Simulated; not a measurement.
# CH3 on Al(110), hollow start, 2x2 cell: work function, bands and core levels, part 3 of 4

Wanted: core-level shifts and unfolded surface bands for CH3 on Al(110), hollow start, 2x2 cell.

DFT, PBE, plane-wave PAW, default files, scalar-relativistic.

So far, work function, upper face (eV): step 2 (the clean face) 3.95; step 3 (relaxation) 4.09.

## 4. Bands by layer

The main run: bands along the zone's path, each state's share in the top and middle regions, the DOS and the planar potential. The cell holds 4 small cells, so the bands are unfolded.

input.yaml reads:

```yaml
crystal:
  lattice:
    - [8.08, 0.0, 0.0]
    - [0.0, 5.713422792, 0.0]
    - [0.0, 0.0, 22.323422792]
  atoms:
    - { symbol: H, position: [0.3778012807, 0.2509125509, 0.7529566283] }
    - { symbol: H, position: [0.1865158798, 0.4054564821, 0.7533704388] }
    - { symbol: H, position: [0.18759384, 0.0937305352, 0.7533821076] }
    - { symbol: C, position: [0.2502752433, 0.2500197365, 0.7358105183] }
    - { symbol: Al, position: [0.0194742489, -0.0053307889, 0.5852340148] }
    - { symbol: Al, position: [0.4804225483, -0.0056696719, 0.5852284673] }
    - { symbol: Al, position: [0.0194602055, 0.5052443906, 0.5852318273] }
    - { symbol: Al, position: [0.4804367309, 0.5055866499, 0.5852262116] }
    - { symbol: Al, position: [0.250412529, 0.249978294, 0.6468704756] }
    - { symbol: Al, position: [0.7499650501, 0.2499639246, 0.5332468512] }
    - { symbol: Al, position: [0.2498590962, 0.7499621313, 0.5203134397] }
    - { symbol: Al, position: [0.7501405526, 0.7499787998, 0.5345176996] }
    - { symbol: Al, position: [0.0, 0.0, 0.463939222] }
    - { symbol: Al, position: [0.5, 0.0, 0.463939222] }
    - { symbol: Al, position: [0.0, 0.5, 0.463939222] }
    - { symbol: Al, position: [0.5, 0.5, 0.463939222] }
    - { symbol: Al, position: [0.25, 0.25, 0.399954603] }
    - { symbol: Al, position: [0.75, 0.25, 0.399954603] }
    - { symbol: Al, position: [0.25, 0.75, 0.399954603] }
    - { symbol: Al, position: [0.75, 0.75, 0.399954603] }
    - { symbol: Al, position: [0.0, 0.0, 0.335969984] }
    - { symbol: Al, position: [0.5, 0.0, 0.335969984] }
    - { symbol: Al, position: [0.0, 0.5, 0.335969984] }
    - { symbol: Al, position: [0.5, 0.5, 0.335969984] }
kpoints:
  mp_grid: { grid: [6, 8, 1] }
scf:
  occupations: { method: fermi_dirac, width: 0.05 }
  n_extra_bands: 30
hamiltonian:
  xc: pbe
  pseudopotentials: { kind: paw }
output:
  forces: true
  write_potential: true
  volumetric_format: []
  efg: { contact_densities: true }
  dos:
    projected:
      site_lists:
        adsorbate: [0, 1, 2, 3]
        layer_1: [4, 5, 6, 7]
        layer_2: [8, 9, 10, 11]
        layer_3: [12, 13, 14, 15]
        other_layers: [16, 17, 18, 19, 20, 21, 22, 23]
    de: 0.05
    e_range: [-30, 12]
    method: { smearing: { sigma: 0.15, scheme: gaussian } }
  eigenstates:
    kpoints:
      - [0.0, 0.0, 0.0]
      - [-0.125, 0.0, 0.0]
      - [-0.25, 0.0, 0.0]
      - [-0.375, 0.0, 0.0]
      - [0.5, 0.0, 0.0]
      - [0.375, 0.0, 0.0]
      # [... 9 more points ...]
      - [0.0, -0.2, 0.0]
      - [0.0, -0.1, 0.0]
    e_range: [-8.0, 4.0]
    unfold:
      supercell_matrix: [[2, 0, 0], [0, 2, 0], [0, 0, 1]]
      layers:
        axis: 3
        edges: [0.156786, 0.440083, 0.440183, 0.64677, 0.64687, 0.932564]
efield:
  axis: 3
  dipole_correction: true
```

Run with:

```sh
$ dft run input.yaml --threads 4 --pin off --max-ram 12288MiB --backend cpu --events-out ev --progress --plain --runs-dir out
```

Numbers of over 12 decimals in the logs are rounded to 6 here.

Log:

```text
[...]
Crystal: 24 atoms, lattice volume = 1030.549 Å³
Basis set: ecut = 420 eV, 20195 PW (Γ), exchange–correlation on 120×80×300 points (8 copies of the dense FFT grid, shifted against one another)
Bands: 64, of which v1, the nominal top of the filled ones, is band 34 counted from 1 (33 counted from 0)
Symmetry: 1 space group operations
[...]
k-points: 26 of 48 (time reversal used)
[...]
SCF iter   1: F=—  HF=-11043.360627 eV  |F-HF|=—  |Δ(HF+E_count)|=         —  Δρ=1.90e-3  dr2=1.64e-1  ethr=1.77e-3  p=-0.045 e·Å  D=-7.97e-3 V/Å  ΔV_dip=0.18 eV  dr2_dipole=1.29e-2  V_vac-E_F(+/−)=4.13/3.95 eV  ⟨swp⟩=8.4  Hψ=10116  notcnv=0  defer=268
[...]
SCF iter   7: F=-11043.345819 eV  HF=-11043.345819 eV  |F-HF|=3.72e-8  |Δ(HF+E_count)|=   5.83e-7  Δρ=1.48e-6  dr2=5.44e-8  ethr=1.49e-10  p=-0.040 e·Å  D=-6.94e-3 V/Å  ΔV_dip=0.16 eV  dr2_dipole=1.77e-9  V_vac-E_F(+/−)=4.12/3.97 eV  ⟨swp⟩=39.2  Hψ=19489  notcnv=0
WARN: efield: at this solve's end the planar-averaged density reaches 2.07e-5 e/Å³ inside the ramp window [0.9499, 0.1395] (bound 1e-5 e/Å³); the window's nearer edge stands 4.39 Å from this solve's nearest atom along the axis. Its work functions, free energy, forces, stress, dipole, levels and responses can be off, and this figure does not tell by how much. A short vacuum, a low `basis.ecutwfc` or `basis.ecutrho_ratio` and negative occupations (`scf.occupations.method`) can put density there. See the manual's quickstart, § The vacuum guard
SCF 1 converged in 7 iterations: F = -11043.345819 eV  dr2 = 5.44e-8
[...]
efield: sawtooth ramp at fractional position 0.9947 (kept from the solve that this one continues, or follows in the run), width 0.1000; the density the first Hamiltonian is built on has a dipole p = -0.040 e·Å; the dipole correction subtracts the counter field D = -6.94e-3 V/Å, which shifts the + side's vacuum level by +0.16 eV against the − side's; the planar-averaged density in the ramp window peaks in size at 2.1e-5 e/Å³
[...]
SCF converged after 7 iterations
Free energy (F): -11043.345819 eV
[...]
Internal energy: -11043.274584 eV  (E = F + TS)
E sigma→0 (E₀):  -11043.310201 eV
Entropy (-TS):   -0.071235 eV (-2.968 meV/atom)
Fermi energy:    0.003351 eV
Dipole field:    D = -0.006969 V/Å  (p = -0.039692 e·Å, saw-weighted, corrected)
Work function:   Φ+ = 4.1206 eV   Φ− = 3.9648 eV
[...]
Vacuum region:   at the solve's end the planar-averaged density reaches 2.07e-5 e/Å³ inside the ramp window [0.9499, 0.1395] (bound 1e-5 e/Å³)
[...]
--- Forces (eV/Å), atoms counted from 1 ---
  atom   1  H     -0.00407179     0.00000775     0.00180351
  atom   2  H      0.00612482    -0.00560540    -0.00456092
  atom   3  H      0.00596839     0.00550832    -0.00448050
  atom   4  C     -0.00094258    -0.00001162     0.01277990
  atom   5  Al     0.01631987     0.00668123    -0.00822284
  atom   6  Al    -0.01406022     0.00891691    -0.00457121
  atom   7  Al     0.01643441    -0.00644695    -0.00834338
  atom   8  Al    -0.01417816    -0.00870963    -0.00467157
  atom   9  Al    -0.00365306    -0.00007610    -0.01215282
  atom  10  Al    -0.00259013     0.00023470    -0.01208553
  atom  11  Al     0.00397134     0.00017082     0.06074941
  atom  12  Al    -0.00793176    -0.00010387     0.01008209
  atom  13  Al    -0.01772389     0.19597782    -0.13503439
  atom  14  Al     0.01665340     0.19449622    -0.13427938
  atom  15  Al    -0.01810207    -0.19622998    -0.13533574
  atom  16  Al     0.01702912    -0.19474705    -0.13457890
  atom  17  Al     0.00094377    -0.00004383    -0.04070954
  atom  18  Al    -0.00075149    -0.00003872     0.06326918
  atom  19  Al     0.00021255     0.00002486    -0.41968648
  atom  20  Al    -0.00022250    -0.00001821     0.04019384
  atom  21  Al    -0.06470653    -0.05569511     0.21744045
  atom  22  Al     0.06499703    -0.05498219     0.21748416
  atom  23  Al    -0.06471878     0.05570052     0.21745917
  atom  24  Al     0.06500970     0.05498788     0.21750310
  max |Σ_I F_I| component: 5.16e-5 eV/Å
--- PAW observables at the nuclei: V_zz in 10²¹ V/m², potentials from the cell's mean, atoms counted from 1 ---
  atom   1  H  V_zz =    +2.826775   η = 0.0396   by run symmetry: allowed
            electrostatic potential = -34.888783 V   contact ρ = 3.206044 e/Å³
  atom   2  H  V_zz =    +2.829124   η = 0.0406   by run symmetry: allowed
            electrostatic potential = -34.906800 V   contact ρ = 3.208282 e/Å³
  atom   3  H  V_zz =    +2.829216   η = 0.0406   by run symmetry: allowed
            electrostatic potential = -34.907122 V   contact ρ = 3.208319 e/Å³
  atom   4  C  V_zz =    -0.847260   η = 0.0431   by run symmetry: allowed
            electrostatic potential = -407.550779 V   contact ρ = 866.422592 e/Å³
  atom   5  Al V_zz =    -1.558376   η = 0.9258   by run symmetry: allowed
            electrostatic potential = -1220.336604 V   contact ρ = 10088.950339 e/Å³
  atom   6  Al V_zz =    -1.591309   η = 0.9032   by run symmetry: allowed
            electrostatic potential = -1220.343097 V   contact ρ = 10088.944462 e/Å³
  atom   7  Al V_zz =    -1.558219   η = 0.9265   by run symmetry: allowed
            electrostatic potential = -1220.336676 V   contact ρ = 10088.950300 e/Å³
  atom   8  Al V_zz =    -1.591125   η = 0.9039   by run symmetry: allowed
            electrostatic potential = -1220.343176 V   contact ρ = 10088.944445 e/Å³
  atom   9  Al V_zz =    -5.721515   η = 0.0160   by run symmetry: allowed
            electrostatic potential = -1220.758279 V   contact ρ = 10086.733918 e/Å³
  atom  10  Al V_zz =    +0.439194   η = 0.2117   by run symmetry: allowed
            electrostatic potential = -1220.046664 V   contact ρ = 10087.110821 e/Å³
  atom  11  Al V_zz =    +0.930004   η = 0.5776   by run symmetry: allowed
            electrostatic potential = -1220.674136 V   contact ρ = 10086.962643 e/Å³
  atom  12  Al V_zz =    +0.963509   η = 0.7702   by run symmetry: allowed
            electrostatic potential = -1220.089799 V   contact ρ = 10087.670148 e/Å³
  atom  13  Al V_zz =    -1.151751   η = 0.2471   by run symmetry: allowed
            electrostatic potential = -1220.335909 V   contact ρ = 10087.019071 e/Å³
  atom  14  Al V_zz =    -1.152272   η = 0.2471   by run symmetry: allowed
            electrostatic potential = -1220.335693 V   contact ρ = 10087.022137 e/Å³
  atom  15  Al V_zz =    -1.152081   η = 0.2467   by run symmetry: allowed
            electrostatic potential = -1220.336040 V   contact ρ = 10087.018821 e/Å³
  atom  16  Al V_zz =    -1.152600   η = 0.2467   by run symmetry: allowed
            electrostatic potential = -1220.335820 V   contact ρ = 10087.021883 e/Å³
  atom  17  Al V_zz =    +0.965986   η = 0.6943   by run symmetry: allowed
            electrostatic potential = -1220.233961 V   contact ρ = 10087.696687 e/Å³
  atom  18  Al V_zz =    -0.598212   η = 0.9053   by run symmetry: allowed
            electrostatic potential = -1220.184076 V   contact ρ = 10087.113667 e/Å³
  atom  19  Al V_zz =    +0.631503   η = 0.8348   by run symmetry: allowed
            electrostatic potential = -1220.347518 V   contact ρ = 10086.851617 e/Å³
  atom  20  Al V_zz =    +0.859679   η = 0.4345   by run symmetry: allowed
            electrostatic potential = -1220.083132 V   contact ρ = 10087.246699 e/Å³
  atom  21  Al V_zz =    -1.716956   η = 0.7253   by run symmetry: allowed
            electrostatic potential = -1220.077884 V   contact ρ = 10090.505239 e/Å³
  atom  22  Al V_zz =    -1.718906   η = 0.7218   by run symmetry: allowed
            electrostatic potential = -1220.076738 V   contact ρ = 10090.493136 e/Å³
  atom  23  Al V_zz =    -1.716935   η = 0.7254   by run symmetry: allowed
            electrostatic potential = -1220.077887 V   contact ρ = 10090.505221 e/Å³
  atom  24  Al V_zz =    -1.718890   η = 0.7218   by run symmetry: allowed
            electrostatic potential = -1220.076739 V   contact ρ = 10090.493124 e/Å³
--- Band table (eV; the first three rows and the last of 26) ---
  k-point 0: bands = [... 30 lower, -0.8291, -0.7778, -0.5027, -0.4337, 0.0891, 0.2171, 0.3125, 0.7163, ... 26 higher]
  k-point 1: bands = [... 30 lower, -0.7403, -0.6488, -0.5270, -0.2728, -0.2405, 0.1455, 0.3996, 0.6724, ... 26 higher]
  k-point 2: bands = [... 30 lower, -0.5136, -0.4162, -0.4071, -0.2839, 0.2105, 0.2624, 0.4310, 0.6520, ... 26 higher]
  k-point 25: bands = [... 30 lower, -0.4558, -0.0506, 0.0047, 0.0436, 0.1988, 0.2797, 0.4911, 1.0962, ... 26 higher]
```

Elapsed: 2.3 min, on 4 threads of Arm Neoverse V1, shared host; peak memory 2.7 GiB; 9 min of CPU time.

This step gave:

```yaml
free_energy: -11043.3458 eV
energy_at_zero_smearing: -11043.3102 eV
smearing_term_ts: 0.07124 eV
fermi_energy: 0.003351 eV
share_of_occupied_states_in_no_projected_shell: 0.0141 of the occupied states in the window
dos_at_the_fermi_level: 8.512 states/eV/cell
work_function_upper_face: 4.120 eV
work_function_lower_face: 3.965 eV
```

A(k,E), total over k along the path and E. Zero: Fermi level.

Ten even steps from '_' (0.05 eV⁻¹) to '@' (3.40 eV⁻¹), each cell a mean:
```
------::==++++======**--==++==--**==@@==--++--::..::::--====::::++::::::--
::::::::----==::------::==++==----@@++++====++::::::::----::::==++..::::::
........::++----------##++==++--**##++==----++**::--------==--++::........
..______::------==========--==****--##++**----++**--==::====**++::....__..
__......::..--++::::----++--==**::==--##==++--==##**==++====++++--::....__
--::::::....==::------::==##**==--::::::##++++--::==**++========::::--::--
::----::::::--::::::::::==**==--==::::--++++++--::--++==----++..::::..::::
..........::::==--====++**====------::....++--++====------++--............
..______..::::--******==--++==::::::......--**++++====--****--............
__..____::....--::::::..::--::--..::::::::--******==--++++++..::..____..__
........::..::..::::::----::++--....----======**====--==**::--::--::......
::::--==..::::::----::..::::::..--::----::::..::++==##**==::::::....::::::
::----::----::==::::::--::....--::--..........::++@@%%++------..::--::::::
--::......----::::::....______..----........::==****==**::::----....::----
....__..--..::________________::--..::::::--++==::==@@----....::==::......
::::..--::--..____________..::..::..========::::==**----==::......--==--::
::------::::..........__..........==----::::--++==....==--==--::......::::
::--++====::::::::::::::----::::::++====++****==::::::::**==++==----::::::
::--..----..............::..__..--..++++==--::..________::++--====------::
::....::..::::::::::::..______::..::........______________::==::--==--::::
------______________________::......________________________::==--::------
..==--..__________________::..__::____________________________::==--::....
```
Columns: k along the path (Å⁻¹) from 0 to 3.75 (not evenly spaced); rows upwards: E (eV) from -7.7 to 3.7.

A(k,E), top over k along the path and E. Zero: Fermi level.

Ten even steps from '0' (0.010 eV⁻¹) to '9' (0.630 eV⁻¹), each cell a mean:
```
3454279988853421111112111111211122233
2233434454422110111121111111000111122
1001243444332110111100110111011100011
0000123222211001100000001110111100000
0000000111100000000000011111101010000
1111000000000100000001100001110001111
1111110000001000000110000010000000011
0000001111110000000000000100000000000
0000001111100000100000000000001000000
0000000000000001010000100001000000000
0000000000000010000111000000000011000
1111001110001110001010000010000110111
1122221112221011211111111111221011221
1111111121111111111111011111011111111
0000000000011110000000000000001111000
1111111111110001111111111101110001211
2222122222111122222222222222222122222
8888777777777889999999999999999888888
2222222222223332222222222222223332222
0000111111110000000000000000000001100
0000000000000000000000000000000000000
0000000000000000000000000000000000000
```
Columns: k along the path (Å⁻¹) from 0 to 3.75 (not evenly spaced); rows upwards: E (eV) from -7.7 to 3.7.

A(k,E), middle over k along the path and E. Zero: Fermi level.

Ten even steps from '0' (0.03 eV⁻¹) to '9' (1.83 eV⁻¹), each cell a mean:
```
2221232122423433639435221222331242112
1111223111223543384544522222312351111
1001132222255462674433562222333421001
0000132233444335636463356332345421100
0101112522334336233635336634445421110
2122113233223663222264532465443422222
2232123111224643422244532354334111122
1111112433456433321115354433343111111
1000022366642442221113566443663111111
0000211322212324222223667546551210000
1111213112233253113444463434633122111
2234121133211211323332124476531211222
2231232422221103231111225875323123212
2211123111100001331111246546223311232
1000312000000002312223542493311232111
2213121000000011214444224633321113332
2332120000000110042221254114332211122
1243311000011110132234531000423221111
2213210001111000314542100000142332222
2112122222210002121111000000024223322
3330000000000021110000000000002421233
1431000000000210200000000000000243211
```
Columns: k along the path (Å⁻¹) from 0 to 3.75 (not evenly spaced); rows upwards: E (eV) from -7.7 to 3.7.

A(k,E), bottom over k along the path and E. Zero: Fermi level.

Ten even steps from '0' (0.01 eV⁻¹) to '9' (1.51 eV⁻¹), each cell a mean:
```
3332433233423432659434221223342362333
2222333222223433495544423223321361222
1111263233375353676533552333333621111
1001233333444446637663345342446621111
1111213522235346253745347645436532111
3232114232334764422275532454345323333
2332222323333654422355532353345122222
1111122434456343432116344333462111111
1000122366643642220013654443663111111
1100211322222223122223666335541210011
1111202132332263003333474324722132111
2234122222212211212221125466321211232
2231232422232103220000115994222122212
2211123222100001331111135656112311222
1100212000000002312223442494311132111
2113231000000121113444224523421012322
2232220000101110043222354103343110112
0133311110011100033334520000434211100
2312210011111000215542100000142443222
2112112211110002121100000000014234322
3330000000000021110000000000002432333
1431000000000210200000000000000244221
```
Columns: k along the path (Å⁻¹) from 0 to 3.75 (not evenly spaced); rows upwards: E (eV) from -7.7 to 3.7.

Peaks of A(k,E) at the labelled points: for each region the eleven nearest the zero at most, each over 6 % of that point's highest, less those above the energy where the solved bands run out; weight and spread sum the levels within three half widths or 0.3 eV, so near peaks share levels. Peaks of the spectral function, the first 40 of 165 rows:

```tsv
point	weight on	E (eV)	A (1/eV)	weight near the peak	rms spread of levels (eV)
X	total	-3.92	0.572	0.169	0.08
X	total	-3.2	1.479	1.113	0.221
X	total	-2.68	0.855	1.584	0.405
X	total	-2.32	1.017	1.076	0.307
X	total	-1.9	0.829	0.818	0.216
X	total	-0.8	0.59	0.434	0.238
X	total	0.22	1.093	1.363	0.249
X	total	0.72	1.549	1.446	0.264
X	total	1.74	0.515	0.358	0.262
X	total	2.8	1.066	0.888	0.3
X	total	3.62	1.438	1.183	0.204
X	top	-6.54	0.076	0.041	0.196
X	top	-5.46	0.742	0.466	0.034
X	top	-4.76	0.2	0.101	0.088
X	top	-3.92	0.066	0.019	0.147
X	top	-3.1	0.218	0.143	0.146
X	top	-2.18	0.12	0.107	0.253
X	top	-1.2	0.045	0.029	0.221
X	top	0.72	0.152	0.114	0.214
X	top	1.72	0.051	0.032	0.273
X	top	2.82	0.187	0.147	0.271
X	top	3.62	0.283	0.265	0.222
X	middle	-3.92	0.264	0.069	0.097
X	middle	-3.22	0.776	0.558	0.215
X	middle	-2.68	0.387	0.766	0.402
X	middle	-2.32	0.464	0.481	0.306
X	middle	-1.9	0.376	0.37	0.222
X	middle	-0.78	0.27	0.204	0.244
X	middle	0.22	0.525	0.608	0.252
X	middle	0.72	0.659	0.647	0.271
X	middle	1.74	0.231	0.146	0.24
X	middle	2.8	0.424	0.332	0.28
X	middle	3.62	0.513	0.412	0.199
X	bottom	-3.22	0.525	0.411	0.245
X	bottom	-2.68	0.372	0.604	0.398
X	bottom	-2.32	0.44	0.488	0.319
X	bottom	-1.9	0.371	0.358	0.22
X	bottom	-0.8	0.281	0.196	0.214
X	bottom	0.24	0.496	0.639	0.246
X	bottom	0.72	0.737	0.684	0.263
```

The DOS has structure finer than the step of the table below, so its rows give means over 1 eV, whole bins alone (the curve runs from -14.5 to 4.33 eV). Peaks (eV: height): total -5.5: 19.4, -0.6: 10.7, 1.8: 11.8, 3.8: 15.1; Al 3p -0.6: 7.94, 1.8: 7.96, 2.4: 7.91, 3.3: 8.85; Al 3s -5.4: 2.80, -4.6: 3.20, 0.3: 3.19, 3.3: 2.75; C 2p -5.5: 7.45; H 1s -12.6: 2.43, -5.5: 4.61.

The DOS by E, zero at the Fermi level; means over each step; values in states/eV/cell:

```tsv
E (eV)	total	Al 3p	Al 3s	C 2p	H 1s	C 2s
-13	1.16	0.0523	0.0324	0.00532	0.432	0.624
-12	0.836	0.0376	0.0233	0.00382	0.310	0.448
-11	0.00819	0.00162	0.00655	0	0	0
-10	1.67	0.635	1.03	2.9e-4	8.7e-6	7.1e-5
-9	2.49	1.36	1.13	0.00113	8.0e-5	1.6e-4
-8	3.93	2.28	1.63	0.00523	5.6e-4	4.3e-4
-7	4.31	2.63	1.63	0.0223	0.00285	6.3e-4
-6	6.94	3.23	2.10	0.971	0.568	7.8e-4
-5	9.05	3.90	2.58	1.56	0.915	9.0e-5
-4	6.55	3.80	2.37	0.275	0.0374	0.00193
-3	8.39	5.42	2.23	0.542	0.0581	0.0150
-2	9.24	6.85	1.94	0.241	0.0313	0.0128
-1	8.39	6.14	1.93	0.0670	0.0173	0.00770
0	9.14	6.20	2.48	0.0501	0.0146	0.0119
1	10.4	7.19	2.57	0.0293	0.0126	0.0121
2	10.8	7.31	2.34	0.0297	0.0271	0.0437
3	12.2	7.56	2.40	0.0398	0.0860	0.0883
```

This run's widths, added to any smearing of the DOS itself: Gaussian 0.35 eV, Lorentzian 0.1 eV plus 0.08 an eV of depth. The intensity by binding energy, zero at the Fermi level; values in % of the maximum within 13 eV:

```tsv
binding energy (eV)	21.2 eV	40.8 eV	1486.7 eV	2984.3 eV	5414.7 eV
-1	0.488	0.727	2.98	2.88	2.84
0	3.14	6.49	48.9	47.4	46.9
1	6.40	12.9	81.9	77.9	76.1
2	12.0	20.0	87.1	81.8	79.6
3	20.4	28.5	94.3	91.3	90.1
4	15.9	21.5	91.8	91.4	91.2
5	48.9	52.0	94.0	93.5	93.4
6	36.5	39.4	79.3	78.8	78.6
7	7.16	10.7	64.9	64.7	64.5
8	3.77	6.92	58.0	58.2	58.2
9	2.30	4.68	42.1	42.5	42.6
10	1.55	3.74	31.6	32.2	32.4
11	0.642	3.76	11.9	11.2	10.8
12	-	13.3	19.0	14.7	12.3
13	-	14.2	18.8	14.2	11.5
14	-	3.23	4.93	3.94	3.37
```

Maxima picked by a test of local sharpness, so broad peaks and shoulders can be missing; peaks within 0.45 eV of a curve's cut are left out. Valence peaks, by row:

```tsv
photon energy (eV)	binding energy (eV)	height (% of the maximum within 13 eV)	main shell	its share (%)
21.2	5.45	100	C 2p	63.1
21.2	2.8	20.84	C 2p	74.44
40.8	12.5	21.79	C 2s	71.11
40.8	5.45	100	C 2p	73.72
40.8	2.8	29.4	C 2p	61.66
40.8	0.6	13.56	Al 3p	45.31
1487	12.5	28.54	C 2s	86.3
1487	4.55	100	Al 3s	89.61
1487	2.9	94.77	Al 3s	83.41
1487	0.55	93.63	Al 3s	80.77
2984	12.5	21.37	C 2s	82.09
2984	4.55	100	Al 3s	95.16
2984	2.95	91.57	Al 3s	92.07
2984	0.55	88.92	Al 3s	90.47
5415	12.5	17.32	C 2s	78.12
5415	4.55	100	Al 3s	97.52
5415	2.95	90.24	Al 3s	95.78
5415	0.55	86.9	Al 3s	94.96
```

(Part 3 of 4 ends here.)

[Logs are printed without paths, hosts, clocks, repeated set-up lines and the standing remarks that a program may print on its own settings, such as how far it seeks lower states.]

[Hosts, paths, dates, database ids (printed as entryN), source tags and the programs' standing remarks are cut or masked in the printed files.]

[Maps of the electrostatic potential energy from the program leave out the sawtooth potential of an applied field or a dipole correction, so their vacuum need not be flat; work functions include it.]
